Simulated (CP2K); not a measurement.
# Near-edge X-ray absorption of 3-fluoropyridine by TDDFT, part 2 of 3

Wanted: line positions and strengths at the C K edge of 3-fluoropyridine.

CP2K 2026.2; core excitations of 3-fluoropyridine by linear-response TDDFT with core-valence separation.

So far. Step 2 (Geometry): The optimisation converged. Bond lengths (Å): F1–C2 1.367, C2–C3 1.389, C2–C7 1.395, C3–C4 1.397, C4–C5 1.398, C5–N6 1.345, N6–C7 1.344, C–H 1.089 to 1.092.

## 4. GW2X correction, C K edge

Level of this step: core excitations by linear-response TDDFT with core-valence separation, all-electron GAPW, PBEh(45%), GW2X correction of the core level (CP2K).

Changed: GW2X switched on. The orbitals of the earlier run with this functional and basis are copied in, so most of the SCF is skipped.

run.inp

```
&GLOBAL
  PROJECT mol
  RUN_TYPE ENERGY
  PRINT_LEVEL LOW
  PREFERRED_DIAG_LIBRARY SCALAPACK
&END GLOBAL
&FORCE_EVAL
  &DFT
    BASIS_SET_FILE_NAME EMSL_BASIS_SETS
    POTENTIAL_FILE_NAME POTENTIAL
    AUTO_BASIS RI_XAS MEDIUM
    CHARGE 0
    &MGRID
      CUTOFF 300
      REL_CUTOFF 50
      NGRIDS 5
    &END MGRID
    &QS
      METHOD GAPW
    &END QS
    &POISSON
      PERIODIC NONE
      PSOLVER WAVELET
    &END POISSON
    &SCF
      SCF_GUESS RESTART
      EPS_SCF 1.0E-07
      MAX_SCF 60
    &END SCF
    &XC
      &XC_FUNCTIONAL
        &HYB_GGA_XC_PBEH
          _BETA 0.45
        &END HYB_GGA_XC_PBEH
      &END XC_FUNCTIONAL
      &HF
        FRACTION 0.45
        &MEMORY
          MAX_MEMORY 4800
        &END MEMORY
      &END HF
    &END XC
    &XAS_TDP
      &DONOR_STATES
        DEFINE_EXCITED BY_INDEX
        ATOM_LIST 2 3 4 5 7
        STATE_TYPES 1s 1s 1s 1s 1s
        N_SEARCH 7
        LOCALIZE
      &END DONOR_STATES
      TAMM_DANCOFF T
      N_EXCITED 30
      GRID C 150 200
      &KERNEL
        RI_REGION 3
        &XC_FUNCTIONAL
          &HYB_GGA_XC_PBEH
            _BETA 0.45
          &END HYB_GGA_XC_PBEH
        &END XC_FUNCTIONAL
        &EXACT_EXCHANGE
          FRACTION 0.45
        &END EXACT_EXCHANGE
      &END KERNEL
      &GW2X
      &END GW2X
    &END XAS_TDP
    &LOCALIZE
    &END LOCALIZE
  &END DFT
  &SUBSYS
    &CELL
      ABC 14 14 14
      PERIODIC NONE
    &END CELL
    &TOPOLOGY
      &CENTER_COORDINATES
      &END CENTER_COORDINATES
    &END TOPOLOGY
    &COORD
      F     2.587898    0.271562    0.021175
      C     1.238480    0.056083    0.006870
      C     0.366958    1.137463    0.039668
      C    -0.998890    0.845014    0.025906
      C    -1.406153   -0.491554   -0.025957
      N    -0.553553   -1.531344   -0.061398
      C     0.761443   -1.253571   -0.040865
      H     0.747628    2.157207    0.075082
      H    -1.737747    1.645324    0.055994
      H    -2.468101   -0.744932   -0.037260
      H     1.462037   -2.091251   -0.059216
    &END COORD
    &KIND F
      BASIS_SET aug-cc-pVDZ
      POTENTIAL ALL
    &END KIND
    &KIND C
      BASIS_SET aug-cc-pVDZ
      POTENTIAL ALL
    &END KIND
    &KIND N
      BASIS_SET aug-cc-pVDZ
      POTENTIAL ALL
    &END KIND
    &KIND H
      BASIS_SET aug-cc-pVDZ
      POTENTIAL ALL
    &END KIND
  &END SUBSYS
&END FORCE_EVAL
```

Started as:

```
$ OMP_NUM_THREADS=2 cp2k.psmp -i run.inp -o run.out
```

Numbers of over 12 decimals in the logs are rounded to 6 here.

The program printed:

```text
 [... SCF ...]
 Total energy:                                              -347.195355
 [...]
  # Start of calculations for donor state of type 1s for atom   4 of kind C
    The following localized MO(s) have been associated with the donor state(s)
    based on the overlap with the components of a minimal STO basis:
                                             Spin   MO index     overlap(sum)
                                                1          7          0.98090
    The next best overlap for spin 1 is 0.00000 for MO with index    1
    Mulliken population analysis retricted to the associated MO(s) yields:
                                                  Spin  MO index     charge
                                                     1         7      0.980
    - GW2X correction for donor MO with spin  1 and MO index    7:
                             iteration                convergence (eV)
                                     1                       11.140003
                                     2                        2.141438
                                     3                        0.030326
                                     4                        0.000005
      Final GW2X shift for this donor MO (eV):   5.793649
    Calculations done:
    First singlet XAS excitation energy (eV):                287.220211
    Ionization potentials for XPS (GW2X):                    292.601315
  # Start of calculations for donor state of type 1s for atom   5 of kind C
    The following localized MO(s) have been associated with the donor state(s)
    based on the overlap with the components of a minimal STO basis:
                                             Spin   MO index     overlap(sum)
                                                1          5          0.98546
    The next best overlap for spin 1 is 0.00000 for MO with index    1
    Mulliken population analysis retricted to the associated MO(s) yields:
                                                  Spin  MO index     charge
                                                     1         5      0.985
    - GW2X correction for donor MO with spin  1 and MO index    5:
                             iteration                convergence (eV)
[...]
Final GW2X shift for this donor MO (eV):   5.794787
    Calculations done:
    First singlet XAS excitation energy (eV):                287.624570
    Ionization potentials for XPS (GW2X):                    293.076430
  # Computing the RI 3-center Exchange integrals for batch    2(/   3) of 1 atoms of kind: C
  # Start of calculations for donor state of type 1s for atom   7 of kind C
    The following localized MO(s) have been associated with the donor state(s)
    based on the overlap with the components of a minimal STO basis:
                                             Spin   MO index     overlap(sum)
[...]
The next best overlap for spin 1 is 0.00000 for MO with index    1
    Mulliken population analysis retricted to the associated MO(s) yields:
                                                  Spin  MO index     charge
[...]
- GW2X correction for donor MO with spin  1 and MO index    4:
                             iteration                convergence (eV)
[...]
Final GW2X shift for this donor MO (eV):   5.768141
    Calculations done:
    First singlet XAS excitation energy (eV):                287.550446
    Ionization potentials for XPS (GW2X):                    293.171504
  # Computing the RI 3-center Exchange integrals for batch    3(/   3) of 2 atoms of kind: C
  # Start of calculations for donor state of type 1s for atom   2 of kind C
    The following localized MO(s) have been associated with the donor state(s)
    based on the overlap with the components of a minimal STO basis:
                                             Spin   MO index     overlap(sum)
[...]
The next best overlap for spin 1 is 0.00000 for MO with index    1
    Mulliken population analysis retricted to the associated MO(s) yields:
                                                  Spin  MO index     charge
[...]
- GW2X correction for donor MO with spin  1 and MO index    3:
                             iteration                convergence (eV)
[...]
Final GW2X shift for this donor MO (eV):   5.816537
    Calculations done:
    First singlet XAS excitation energy (eV):                289.402418
    Ionization potentials for XPS (GW2X):                    294.671430
  # Start of calculations for donor state of type 1s for atom   3 of kind C
    The following localized MO(s) have been associated with the donor state(s)
    based on the overlap with the components of a minimal STO basis:
                                             Spin   MO index     overlap(sum)
                                                1          6          0.98260
    The next best overlap for spin 1 is 0.00000 for MO with index    1
    Mulliken population analysis retricted to the associated MO(s) yields:
                                                  Spin  MO index     charge
                                                     1         6      0.981
    - GW2X correction for donor MO with spin  1 and MO index    6:
                             iteration                convergence (eV)
[...]
3                        0.027935
                                     4                        0.000004
      Final GW2X shift for this donor MO (eV):   5.843841
    Calculations done:
    First singlet XAS excitation energy (eV):                287.178704
    Ionization potentials for XPS (GW2X):                    292.893778
  !===========================================================================!
  !     End of TDDFPT driven X-rays absorption spectroscopy calculations      !
  !===========================================================================!
 ENERGY| Total FORCE_EVAL ( QS ) energy [hartree]           -345.566738
```

The job ended after 53 s (2 threads of Arm Neoverse V1, shared host; peak memory 2.5 GiB).

The closing ENERGY line (-345.567 Ha) differs from the SCF total energy (-347.195 Ha); it is printed after the GW2X step and isn't used here.

Against PBEh(45%) in aug-cc-pVDZ, the leading lines move by +5.81 eV (C2, to 289.40), +5.85 eV (C3, to 287.18), +5.79 eV (C4, to 287.22), +5.79 eV (C5, to 287.62) and +5.77 eV (C7, to 287.55).

| atom | GW2X shift (eV) | core ionisation energy (eV) | leading line (eV) | term value (eV) |
| --- | --- | --- | --- | --- |
| C2 | 5.82 | 294.67 | 289.40 | 5.27 |
| C3 | 5.84 | 292.89 | 287.18 | 5.71 |
| C4 | 5.79 | 292.60 | 287.22 | 5.38 |
| C5 | 5.79 | 293.08 | 287.62 | 5.46 |
| C7 | 5.77 | 293.17 | 287.55 | 5.62 |

## 5. Another functional, C K edge

Changed: functional from PBEh(45%) to PBE0.

run.inp

```
&GLOBAL
  PROJECT mol
  RUN_TYPE ENERGY
  PRINT_LEVEL LOW
  PREFERRED_DIAG_LIBRARY SCALAPACK
&END GLOBAL
&FORCE_EVAL
  &DFT
    BASIS_SET_FILE_NAME EMSL_BASIS_SETS
    POTENTIAL_FILE_NAME POTENTIAL
    AUTO_BASIS RI_XAS MEDIUM
    CHARGE 0
    &MGRID
      CUTOFF 300
      REL_CUTOFF 50
      NGRIDS 5
    &END MGRID
    &QS
      METHOD GAPW
    &END QS
    &POISSON
      PERIODIC NONE
      PSOLVER WAVELET
    &END POISSON
    &SCF
      SCF_GUESS ATOMIC
      EPS_SCF 1.0E-07
      MAX_SCF 60
    &END SCF
    &XC
      &XC_FUNCTIONAL
        &HYB_GGA_XC_PBEH
        &END HYB_GGA_XC_PBEH
      &END XC_FUNCTIONAL
      &HF
        FRACTION 0.25
        &MEMORY
          MAX_MEMORY 4800
        &END MEMORY
      &END HF
    &END XC
    &XAS_TDP
      &DONOR_STATES
        DEFINE_EXCITED BY_INDEX
        ATOM_LIST 2 3 4 5 7
        STATE_TYPES 1s 1s 1s 1s 1s
        N_SEARCH 7
        LOCALIZE
      &END DONOR_STATES
      TAMM_DANCOFF T
      N_EXCITED 30
      GRID C 150 200
      &KERNEL
        RI_REGION 3
        &XC_FUNCTIONAL
          &HYB_GGA_XC_PBEH
          &END HYB_GGA_XC_PBEH
        &END XC_FUNCTIONAL
        &EXACT_EXCHANGE
          FRACTION 0.25
        &END EXACT_EXCHANGE
      &END KERNEL
    &END XAS_TDP
    &LOCALIZE
    &END LOCALIZE
  &END DFT
  &SUBSYS
    &CELL
      ABC 14 14 14
      PERIODIC NONE
    &END CELL
    &TOPOLOGY
      &CENTER_COORDINATES
      &END CENTER_COORDINATES
    &END TOPOLOGY
    &COORD
      F     2.587898    0.271562    0.021175
      C     1.238480    0.056083    0.006870
      C     0.366958    1.137463    0.039668
      C    -0.998890    0.845014    0.025906
      C    -1.406153   -0.491554   -0.025957
      N    -0.553553   -1.531344   -0.061398
      C     0.761443   -1.253571   -0.040865
      H     0.747628    2.157207    0.075082
      H    -1.737747    1.645324    0.055994
      H    -2.468101   -0.744932   -0.037260
      H     1.462037   -2.091251   -0.059216
    &END COORD
    &KIND F
      BASIS_SET aug-cc-pVDZ
      POTENTIAL ALL
    &END KIND
    &KIND C
      BASIS_SET aug-cc-pVDZ
      POTENTIAL ALL
    &END KIND
    &KIND N
      BASIS_SET aug-cc-pVDZ
      POTENTIAL ALL
    &END KIND
    &KIND H
      BASIS_SET aug-cc-pVDZ
      POTENTIAL ALL
    &END KIND
  &END SUBSYS
&END FORCE_EVAL
```

The program printed:

```text
 [... SCF ...]
 Total energy:                                              -347.178674
 [...]
  # Start of calculations for donor state of type 1s for atom   4 of kind C
    The following localized MO(s) have been associated with the donor state(s)
    based on the overlap with the components of a minimal STO basis:
                                             Spin   MO index     overlap(sum)
                                                1          7          0.97698
[...]
Mulliken population analysis retricted to the associated MO(s) yields:
                                                  Spin  MO index     charge
                                                     1         6      0.977
    Calculations done:
    First singlet XAS excitation energy (eV):                275.741540
  !===========================================================================!
  !     End of TDDFPT driven X-rays absorption spectroscopy calculations      !
  !===========================================================================!
 ENERGY| Total FORCE_EVAL ( QS ) energy [hartree]           -347.178674
```

It took 1.8 min on 2 threads; peak memory 2.4 GiB.

Against PBEh(45%) in aug-cc-pVDZ, the leading lines move by -5.60 eV (C2, to 277.99), -5.59 eV (C3, to 275.74), -5.66 eV (C4, to 275.77), -5.55 eV (C5, to 276.28) and -5.60 eV (C7, to 276.18); the strength of C2's goes from 0.0587 to 0.0364. The next line of C2 over the strength cut lies 0.37 eV higher, against 2.54.

[end of part 2 of 3]

[Banner, clock and machine lines of the logs are left out without a mark of their own.]

[Logs are printed without paths, hosts, clocks, repeated set-up lines and the standing remarks that a program may print on its own settings, such as how far it seeks lower states.]

[Hosts, paths, dates, database ids (printed as entryN), source tags and the programs' standing remarks are cut or masked in the printed files.]
